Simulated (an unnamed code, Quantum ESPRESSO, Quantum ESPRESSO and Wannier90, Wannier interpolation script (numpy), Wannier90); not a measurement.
# Spin Hall response of 2H TaSe2 monolayer

Wanted: a Wannier model of 2H TaSe2 monolayer with spin–orbit coupling and its spin Hall conductivity.

Method: PBE, plane waves, spinors with spin–orbit coupling; Wannier interpolation, in Quantum ESPRESSO and Wannier90.

Most raw output is cut from this account.

## (1) The structure

The cell holds 3 atoms: 1 Ta and 2 Se. Its edges and angles: a = 3.695 Å, b = 3.695 Å, c = 16.760 Å, α = 90.0°, β = 90.0°, γ = 120.0°. own sheet built from covalent radii, 13 A of vacuum; start for a relaxation. Vacuum lies along c.

Structure file:

```cif
data_structure
_symmetry_space_group_name_H-M 'P 1'
_symmetry_Int_Tables_number 1
_cell_length_a 3.6946
_cell_length_b 3.6946
_cell_length_c 16.7600
_cell_angle_alpha 90.000
_cell_angle_beta 90.000
_cell_angle_gamma 120.000
_cell_volume 198.13
loop_
_atom_site_label
_atom_site_type_symbol
_atom_site_fract_x
_atom_site_fract_y
_atom_site_fract_z
_atom_site_occupancy
Ta1 Ta 0.00000 0.00000 0.50000 1
Se2 Se 0.33333 0.66667 0.61205 1
Se3 Se 0.33333 0.66667 0.38795 1
```

 

## (2) Coarse relaxation

The built sheet is only a guess, so atoms and in-plane cell are relaxed first, cheaply: no spin–orbit coupling and a coarse mesh. The height of the cell is held.

Input file input.yaml:

```yaml
crystal:
  lattice:
    - [3.6946, 0.0, 0.0]
    - [-1.8473, 3.199617, 0.0]
    - [0.0, 0.0, 16.76]
  atoms:
    - { symbol: Ta, position: [0.0, 0.0, 0.5] }
    - { symbol: Se, position: [0.33333333, 0.66666667, 0.61205341] }
    - { symbol: Se, position: [0.33333333, 0.66666667, 0.38794659] }
kpoints:
  mp_grid: { grid: [5, 5, 1] }
scf:
  occupations: { method: fermi_dirac, width: 0.05 }
  max_iter: 100
hamiltonian:
  xc: pbe
relax:
  adjacent_minimum: "off"
  f_tol: 0.05
  max_steps: 40
  cell: { fix: [c, alpha, beta] }
```

The run is started by

```console
$ dft run input.yaml --threads 4 --pin off --max-ram 10240MiB --backend cpu --events-out ev --progress --plain --runs-dir out
```

The job ended after 3.4 s (4 threads of Arm Neoverse V2, shared host; peak memory 0.52 GiB; 11 s of CPU time).

The steps of the relaxation:

| step | energy less that of the first step (eV) | largest force component (eV/Å) | pressure (GPa) | volume (Å³) |
| --- | --- | --- | --- | --- |
| 1 | 0.0000 | 2.8015 | -6.60 | 198.13 |
| 2 | -0.9147 | 0.8111 | -3.27 | 192.57 |
| 3 | -1.1221 | 0.5577 | 1.19 | 174.00 |
| 4 | -1.1417 | 0.1491 | -0.22 | 175.44 |
| 5 | -1.1432 | 0.0026 | -0.03 | 175.82 |
| 6* | -1.1424 | 0.0022 | -0.03 | 175.82 |

Relaxation steps marked * repeat the geometry before them on a plane-wave basis chosen anew for their cell, so energy and pressure can jump there.

Forces are held to the 12 operations that the run works with; a distortion that breaks them can't arise in this run.

| cell as run | before | after | change |
| --- | --- | --- | --- |
| a (Å) | 3.695 | 3.480 | -5.8 % |
| b (Å) | 3.695 | 3.480 | -5.8 % |

The atoms that moved most (Å, along periodic axes as changes of fractional coordinates times the final cell, across vacuum about the mean position):

| atom | dx | dy | dz | length |
| --- | --- | --- | --- | --- |
| Se2 | 0.000 | 0.000 | -0.209 | 0.209 |
| Se3 | 0.000 | 0.000 | 0.209 | 0.209 |

Final coordinates:

```xyz
3
Lattice="3.4804 0.0000 0.0000 -1.7402 3.0141 0.0000 0.0000 0.0000 16.7600" Properties=species:S:1:pos:R:3
Ta    0.0000    0.0000    8.3800
Se    0.0000    2.0094   10.0487
Se    0.0000    2.0094    6.7113
```

## (3) Relaxation

A finer mesh and a tighter force limit finish the relaxation; a new start also renews the basis for the changed cell.

Input file input.yaml:

```yaml
crystal:
  lattice:
    - [3.4803858913, 0.0, 0.0]
    - [-1.7401929457, 3.0141025969, 0.0]
    - [0.0, 0.0, 16.76]
  atoms:
    - { symbol: Ta, position: [0.0, 0.0, 0.5] }
    - { symbol: Se, position: [0.3333333333, 0.6666666667, 0.5995639956] }
    - { symbol: Se, position: [0.3333333333, 0.6666666667, 0.4004360044] }
kpoints:
  mp_grid: { grid: [8, 8, 1] }
scf:
  occupations: { method: fermi_dirac, width: 0.05 }
  max_iter: 100
hamiltonian:
  xc: pbe
relax:
  adjacent_minimum: "off"
  f_tol: 0.01
  max_steps: 60
  cell: { fix: [c, alpha, beta] }
```

Wall time 3.2 s (4 threads); peak memory 0.51 GiB.

Step by step:

| step | energy less that of the first step (eV) | largest force component (eV/Å) | pressure (GPa) | volume (Å³) |
| --- | --- | --- | --- | --- |
| 1 | 0.0000 | 0.0797 | -0.01 | 175.82 |
| 2 | 0.0044 | 0.2427 | -0.19 | 173.27 |
| 3 | -0.0011 | 0.0058 | -0.02 | 174.90 |
| 4* | -0.0011 | 0.0057 | -0.02 | 174.90 |

Relaxation steps marked * repeat the geometry before them on a plane-wave basis chosen anew for their cell, so energy and pressure can jump there. Relaxation step 2 was tried and not accepted.

The run keeps the 12 symmetry operations that it works with, so distortions that break them were not tested.

| cell as run | before | after | change |
| --- | --- | --- | --- |
| a (Å) | 3.480 | 3.471 | -0.3 % |
| b (Å) | 3.480 | 3.471 | -0.3 % |

Final coordinates:

```cif
data_structure
_symmetry_space_group_name_H-M 'P 1'
_symmetry_Int_Tables_number 1
_cell_length_a 3.4713
_cell_length_b 3.4713
_cell_length_c 16.7600
_cell_angle_alpha 90.000
_cell_angle_beta 90.000
_cell_angle_gamma 120.000
_cell_volume 174.90
loop_
_atom_site_label
_atom_site_type_symbol
_atom_site_fract_x
_atom_site_fract_y
_atom_site_fract_z
_atom_site_occupancy
Ta1 Ta 0.00000 0.00000 0.50000 1
Se2 Se 0.33333 0.66667 0.60007 1
Se3 Se 0.33333 0.66667 0.39993 1
```

The relaxations use PAW potentials, the runs below norm-conserving ones.

## (4) The state with spin–orbit coupling

Without spin–orbit coupling the spin Hall conductivity of a non-magnetic crystal vanishes, so the run uses two-component states. It also sets the energy scale for the windows of the Wannier step.

Input file scf.in:

```
&control
  calculation = 'scf', prefix = 'w', outdir = './tmp', pseudo_dir = './pseudo'
/
&system
  ibrav = 0, nat = 3, ntyp = 2
  ecutwfc = 58
  occupations = 'smearing', smearing = 'fd', degauss = 0.003675
  nbnd = 59
  noncolin = .true., lspinorb = .true.
/
&electrons
  conv_thr = 1e-09, mixing_beta = 0.7, mixing_mode = 'plain', electron_maxstep = 100
/
CELL_PARAMETERS angstrom
 3.47132949 0.00000000 -0.00000000
 -1.73566475 3.00625952 0.00000000
 -0.00000000 0.00000000 16.76000000
ATOMIC_SPECIES
 Ta 1.0 Ta.upf
 Se 1.0 Se.upf
ATOMIC_POSITIONS crystal
 Ta -0.00000000 -0.00000000 0.50000000
 Se 0.33333333 0.66666667 0.60007338
 Se 0.33333333 0.66666667 0.39992662
K_POINTS automatic
 7 7 1 0 0 0
```

The run is started by

```console
$ OMP_NUM_THREADS=1 mpirun -n 4 pw.x -nk 4 -in scf.in > scf.out
```

Numbers from this step:

| Quantity | Value |
| --- | --- |
| Fermi energy | 1.010 eV |

The run, held to time reversal, converged; its Fermi energy lies at 1.01 eV on this program's zero.

## (5) Reference path

A path that lies mostly off the mesh serves as the test of the interpolation.

Input file bands.in:

```
&control
  calculation = 'bands', prefix = 'w', outdir = './tmp', pseudo_dir = './pseudo', verbosity = 'low'
/
&system
  ibrav = 0, nat = 3, ntyp = 2
  ecutwfc = 58
  occupations = 'smearing', smearing = 'fd', degauss = 0.003675
  nbnd = 59
  noncolin = .true., lspinorb = .true.
/
&electrons
  conv_thr = 1e-09, mixing_beta = 0.7, mixing_mode = 'plain', electron_maxstep = 100, diago_full_acc = .true.
/
CELL_PARAMETERS angstrom
 3.47132949 0.00000000 -0.00000000
 -1.73566475 3.00625952 0.00000000
 -0.00000000 0.00000000 16.76000000
ATOMIC_SPECIES
 Ta 1.0 Ta.upf
 Se 1.0 Se.upf
ATOMIC_POSITIONS crystal
 Ta -0.00000000 -0.00000000 0.50000000
 Se 0.33333333 0.66666667 0.60007338
 Se 0.33333333 0.66666667 0.39992662
K_POINTS crystal_b
4
 0.00000000 0.00000000 0.00000000 10
 0.50000000 -0.00000000 0.00000000 10
 0.33333333 0.33333333 0.00000000 10
 0.00000000 0.00000000 0.00000000 10
```

The run is started by

```console
$ OMP_NUM_THREADS=1 mpirun -n 4 pw.x -nk 4 -in bands.in > bands.out
```

The run ended with an error.

## (6) Non-self-consistent run

This interface needs every point of a uniform mesh, without symmetry, and many empty states for the outer window.

Input file nscf.in:

```
&control
  calculation = 'nscf', prefix = 'w', outdir = './tmp', pseudo_dir = './pseudo', verbosity = 'low'
/
&system
  ibrav = 0, nat = 3, ntyp = 2
  ecutwfc = 58
  occupations = 'smearing', smearing = 'fd', degauss = 0.003675
  nbnd = 122
  noncolin = .true., lspinorb = .true.
  nosym = .true., noinv = .true.
/
&electrons
  conv_thr = 1e-09, mixing_beta = 0.7, mixing_mode = 'plain', electron_maxstep = 100, diago_full_acc = .true.
/
CELL_PARAMETERS angstrom
 3.47132949 0.00000000 -0.00000000
 -1.73566475 3.00625952 0.00000000
 -0.00000000 0.00000000 16.76000000
ATOMIC_SPECIES
 Ta 1.0 Ta.upf
 Se 1.0 Se.upf
ATOMIC_POSITIONS crystal
 Ta -0.00000000 -0.00000000 0.50000000
 Se 0.33333333 0.66666667 0.60007338
 Se 0.33333333 0.66666667 0.39992662
K_POINTS crystal
25
 0.0000000000 0.0000000000 0.0000000000 0.04000000
 0.0000000000 0.2000000000 0.0000000000 0.04000000
 0.0000000000 0.4000000000 0.0000000000 0.04000000
 ... (the rest of the uniform mesh)
```

The run is started by

```console
$ OMP_NUM_THREADS=1 mpirun -n 4 pw.x -nk 4 -in nscf.in > nscf.out
```

## (7) Overlaps, projections and spin matrices

Overlaps between neighbouring points give spreads and the position operator; the spin matrices serve the spin current.

Input file pw2wan.in:

```
&inputpp
  outdir = './tmp', prefix = 'w', seedname = 'w'
  write_mmn = .true., write_amn = .true., write_spn = .true., spn_formatted = .true.
/
```

The run is started by

```console
$ OMP_NUM_THREADS=1 mpirun -n 4 pw2wannier90.x -in pw2wan.in > pw2wannier90.out
```

## (8) Wannier90

The subspace is chosen for smoothness across the zone with the frozen states kept; with no localisation steps the functions are the projections of the trial orbitals on that subspace.

Input file w.win:

```
num_wann = 28
num_bands = 94
exclude_bands = 1-28
dis_win_max = 21.91
dis_froz_max = 4.01
dis_num_iter = 100
dis_conv_tol = 1e-7
dis_mix_ratio = 0.8
num_iter = 0
conv_tol = 1e-6
conv_window = 4
num_print_cycles = 50
guiding_centres = true
spinors = true
spn_formatted = true
write_u_matrices = true
begin projections
f=-0.000000,-0.000000,0.500000:s;d
f=0.333333,0.666667,0.600073:s;p
f=0.333333,0.666667,0.399927:s;p
end projections
begin unit_cell_cart
ang
 3.47132949 0.00000000 -0.00000000
 -1.73566475 3.00625952 0.00000000
 -0.00000000 0.00000000 16.76000000
end unit_cell_cart
begin atoms_frac
Ta -0.00000000 -0.00000000 0.50000000
Se 0.33333333 0.66666667 0.60007338
Se 0.33333333 0.66666667 0.39992662
end atoms_frac
mp_grid = 5 5 1
begin kpoints
 0.0000000000 0.0000000000 0.0000000000
 0.0000000000 0.2000000000 0.0000000000
 0.0000000000 0.4000000000 0.0000000000
 ... (the rest of the uniform mesh)
end kpoints
```

The run is started by

```console
$ OMP_NUM_THREADS=1 mpirun -n 4 wannier90.x w > wannier90.out
```

Read from the output:

* gauge-invariant spread: 36.17 Å²
* diagonal spread: 0.1007 Å²
* off-diagonal spread: 11.18 Å²
* total spread: 47.45 Å²

## (9) Sums over the zone

The spin Berry curvature peaks sharply where spin–orbit coupling splits states near the Fermi energy, so the sum is repeated on finer meshes, and a temperature smooths the occupation step.

A script takes Wannier90's subspace and gauge as they are, with no iterations of its own, and reads the exact spin matrices. Pairs of states closer than 0.02 eV are damped in the spin and orbital sums (the key broadening serves the optics alone). Meshes are rounded to multiples of the Wannier mesh, and the results are averaged over the point group, which imposes its zeros and equalities. The cell holds 16.8 Å along the normal, vacuum included. Logs give S/cm of that cell; tables and results give the sheet's conductance, and components with a current or field along the normal have no meaning.

Input file berry.in:

```
seed = w
model = wannier90
reduce_mesh = true
fermi_energy = 1.00965
temperature = 300
threads = 4
electrons = 17
meshes = 55 55 1  115 115 1  175 175 1
outer_window = -13.22 21.91
frozen_window = -13.22 4.01
broadening = 0.2
plane = -0.5 -0.5 -0.0  1 0 0  0 1 0
plane_points = 61
node_window = 0.2
node_mesh = 14
```

The run is started by

```console
$ python berry.py berry.in
```

Wall time 5.6 s (4 threads); peak memory 0.19 GiB; 14 s of CPU time.

The model could not be held against a path, so its sums are not taken as properties.

Read from the output:

```
least singular value of the projections : 0.2861
```

## (10) What came out

* Hall conductivities: none obtained

In words: No Hall value is taken from this chain: the model could not be checked on a path, as told above.

[Logs and program files are shortened in this print: banners, set-up blocks, solver, clock and traceback lines can be left out without a mark of their own.]

[Logs are printed without paths, hosts, clocks, repeated set-up lines and the standing remarks that a program may print on its own settings, such as how far it seeks lower states.]

[Hosts, paths, dates, database ids (printed as entryN), source tags and the programs' standing remarks are cut or masked in the printed files.]

[Where a cell is said to come from a database of computed structures, the database is the Materials Project.]

[Lattice constants of own cells that a recipe calls measured were typed without a cited source.]

[This study's Quantum ESPRESSO runs used version 7.5.]
